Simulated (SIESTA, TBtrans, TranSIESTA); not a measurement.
# 1 layer of CaO(001) between Pb(100) leads: electron transport, first of a series

Aim: the trend of the conductance over a series that starts from 1 layer of CaO(001) between Pb(100) leads. The current runs along the third cell vector; the first and last atoms are layers of the leads.

Calculated with SIESTA 5.4.2, TranSIESTA 5.4.2 and TBtrans 5.4.2; PBE, numerical atomic orbitals (DZP), PseudoDojo norm-conserving files converted to PSML; Green functions with half-infinite leads, in the first sound run; inputs show where later runs differ.

## Step 1: Set-up

The cell holds 15 atoms: 13 Pb, 1 O and 1 Ca. Cell: a = 3.557 Å, b = 3.557 Å, c = 35.380 Å, α = 90.0°, β = 90.0°, γ = 90.0°. Regions: left electrode layer, 4 atoms (4 Pb); scattering region, 7 atoms (5 Pb, 1 O and 1 Ca); right electrode layer, 4 atoms (4 Pb). The structure's axis is c.

As a file:

```cif
data_structure
_symmetry_space_group_name_H-M 'P 1'
_symmetry_Int_Tables_number 1
_cell_length_a 3.5567
_cell_length_b 3.5567
_cell_length_c 35.3800
_cell_angle_alpha 90.000
_cell_angle_beta 90.000
_cell_angle_gamma 90.000
_cell_volume 447.57
loop_
_atom_site_label
_atom_site_type_symbol
_atom_site_fract_x
_atom_site_fract_y
_atom_site_fract_z
_atom_site_occupancy
Pb1 Pb 0.00000 0.00000 0.03554 1
Pb2 Pb 0.50000 0.50000 0.10663 1
Pb3 Pb 0.00000 0.00000 0.17771 1
Pb4 Pb 0.50000 0.50000 0.24880 1
Pb5 Pb 0.00000 0.00000 0.31988 1
Pb6 Pb 0.50000 0.50000 0.39097 1
O7 O 0.50000 0.50000 0.46446 1
Ca8 Ca 0.00000 0.00000 0.46446 1
Pb9 Pb 0.50000 0.50000 0.53795 1
Pb10 Pb 0.00000 0.00000 0.60903 1
Pb11 Pb 0.50000 0.50000 0.68012 1
Pb12 Pb 0.00000 0.00000 0.75120 1
Pb13 Pb 0.50000 0.50000 0.82229 1
Pb14 Pb 0.00000 0.00000 0.89337 1
Pb15 Pb 0.50000 0.50000 0.96446 1
```

## Step 2: The electrode

First the electrode alone: a periodic run of one principal layer, saved for the self-energies. Its Fermi level is the reference for all that follows.

The input, ELEC.fdf:

```
SystemLabel ELEC
NumberOfAtoms 4
NumberOfSpecies 3
%block ChemicalSpeciesLabel
  1 82 Pb
  2 8 O
  3 20 Ca
%endblock ChemicalSpeciesLabel
LatticeConstant 1.0 Ang
%block LatticeVectors
  3.556747 0.000000 0.000000
  0.000000 3.556747 0.000000
  0.000000 0.000000 10.060000
%endblock LatticeVectors
AtomicCoordinatesFormat Ang
%block AtomicCoordinatesAndAtomicSpecies
  0.000000 0.000000 1.257500 1
  1.778374 1.778374 3.772500 1
  0.000000 0.000000 6.287500 1
  1.778374 1.778374 8.802500 1
%endblock AtomicCoordinatesAndAtomicSpecies
XC.Functional GGA
XC.Authors PBE
PAO.BasisSize DZP
PAO.EnergyShift 0.01 Ry
PAO.SplitNorm 0.15
Mesh.Cutoff 300 Ry
ElectronicTemperature 300 K
Spin non-polarized
MaxSCFIterations 200
SCF.MustConverge true
SCF.DM.Tolerance 0.0001
SCF.H.Tolerance 0.001 eV
SCF.Mixer.Method Pulay
SCF.Mixer.Weight 0.05
SCF.Mixer.History 10
WriteMullikenPop 1
%block kgrid.MonkhorstPack
  8 0 0 0.0
  0 8 0 0.0
  0 0 10 0.0
%endblock kgrid.MonkhorstPack
Diag.ParallelOverK true
TS.HS.Save true
TS.DE.Save true
```

Started as:

```sh
OMP_NUM_THREADS=1 mpirun -n 4 siesta ELEC.fdf > s0.lead.out
```

The program printed:

```text
[set-up: chosen lines alone; mixer, timer, moment and ruler lines and repeats of a warning are left out throughout]
                           *  WELCOME TO SIESTA  *
reinit: Reading from file ELEC.fdf
reinit: System Label: ELEC
Semicore shell(s) with 10 electrons included in the valence for Pb
Semicore shell(s) with  8 electrons included in the valence for Ca
%block PAO.Basis                 # Define Basis set
# WARNING: This information might be incomplete!
Pb                    4                    # Species label, number of l-shells
 n=6   0   2                         # n, l, Nzeta
   5.458      3.944
   1.000      1.000
 n=6   1   2                         # n, l, Nzeta
   7.641      5.652
   1.000      1.000
 n=5   2   1                         # n, l, Nzeta
   3.677
   1.000
 n=6   2   1                         # n, l, Nzeta
   7.641
   1.000
O                     2                    # Species label, number of l-shells
 n=2   0   2                         # n, l, Nzeta
   3.532      2.299
   1.000      1.000
 n=2   1   2 P   1                   # n, l, Nzeta, Polarization, NzetaPol
   4.300      2.782
   1.000      1.000
Ca                    4                    # Species label, number of l-shells
 n=3   0   1                         # n, l, Nzeta
   3.189
   1.000
 n=4   0   2                         # n, l, Nzeta
   8.412      6.393
   1.000      1.000
 n=3   1   1                         # n, l, Nzeta
   3.626
   1.000
 n=4   1   1                         # n, l, Nzeta
   8.412
   1.000
%endblock PAO.Basis
siesta: System type = bulk
initatomlists: Number of atoms, orbitals, and projectors:      4    72    72
redata: Spin configuration                          = none
redata: Mesh Cutoff                                 =   300.0000 Ry
redata: Max. number of SCF Iter                     =      200
Total number of electrons:    56.000000
siesta: k-grid: Number of k-points = 360
Attempting to read DM from file... Failed...
InitMesh: MESH = 40 x 40 x 108 = 172800
InitMesh: Mesh cutoff (required, used) =   300.000   318.532 Ry
[...]
iscf     Eharris(eV)        E_KS(eV)     FreeEng(eV)     dDmax    Ef(eV) dHmax(eV)
   scf:    1    -7660.692937    -7656.944729    -7656.948801  0.574981 -2.969686  2.759214
   scf:    2    -7657.121519    -7657.033623    -7657.037708  0.013343 -2.988014  2.562302
   scf:    3    -7657.958338    -7657.568698    -7657.572472  0.144476 -3.221238  0.053302
   scf:    4    -7657.563516    -7657.566595    -7657.570358  0.010205 -3.243368  0.166810
   scf:    5    -7657.570561    -7657.568864    -7657.572638  0.008145 -3.232526  0.006150
   scf:    6    -7657.568868    -7657.568866    -7657.572641  0.000315 -3.232075  0.000240
   scf:    7    -7657.568867    -7657.568866    -7657.572641  0.000013 -3.232136  0.000030
SCF Convergence by DM+H criterion
max |DM_out - DM_in|         :     0.0000133524
max |H_out - H_in|      (eV) :     0.0000295195
SCF cycle converged after 7 iterations
[...]
siesta: E_KS(eV) =            -7657.5689
[...]
Max    0.000000    constrained
[...]
siesta: Final energy (eV):
siesta:  Band Struct. =    -949.019985
siesta:       Kinetic =    3733.986222
siesta:       Hartree =    1406.413616
siesta:         Edftu =       0.000000
siesta:       Eso     =       0.000000
siesta:    Ext. field =       0.000000
siesta:         Exch. =   -2032.888220
siesta:         Corr. =    -139.002100
siesta:     Bulk bias =       0.000000
siesta:   Exch.-corr. =   -2171.890320
siesta:  Ion-electron =   -6263.446690
siesta:       Ion-ion =   -4362.631695
siesta:       Ekinion =       0.000000
siesta: D3 dispersion =       0.000000
siesta:         Total =   -7657.568866
siesta:         Fermi =      -3.232136
[...]
WARNING: BASIS_ENTHALPY and BASIS_HARRIS_ENTHALPY files are deprecated. They will be removed in future releases.
[...]
Mulliken Atomic Populations:
Atom #   charge [q] valence [e]  Species
     1     0.000000   14.000000  Pb
     2    -0.000000   14.000000  Pb
     3     0.000000   14.000000  Pb
     4    -0.000000   14.000000  Pb
--------------------
 Total     0.000000
[...]
Job completed
Job completed
```

The job ended after 11 s (4 MPI ranks of Intel Xeon at 2.60GHz (Ice Lake), shared host; peak memory 0.81 GiB).

This step gave:

| Quantity | Value |
| --- | --- |
| free energy | -7657.5726 eV |
| Fermi energy | -3.232 eV |
| orbitals | 72 |
| largest coupling past the next principal layer | 0 eV |

SIESTA lists orbital radii in bohr. The longest on the lead's atoms, 7.64 bohr, is 4.04 Å, so two such orbitals overlap up to 8.09 Å; the nearest atoms of layers two apart are 12.82 Å apart. The projectors of the pseudopotentials let the Hamiltonian reach a little farther than the overlap.

A principal layer may touch only the next one. The stored Hamiltonian has no element past the next layer.

(Part 1 of 5 ends here.)

[Logs are printed without paths, hosts, clocks, repeated set-up lines and the standing remarks that a program may print on its own settings, such as how far it seeks lower states.]

[Hosts, paths, dates, database ids (printed as entryN), source tags and the programs' standing remarks are cut or masked in the printed files.]

[The hand estimate by Mott's formula is printed only where it lies within 25 % of the full integral.]
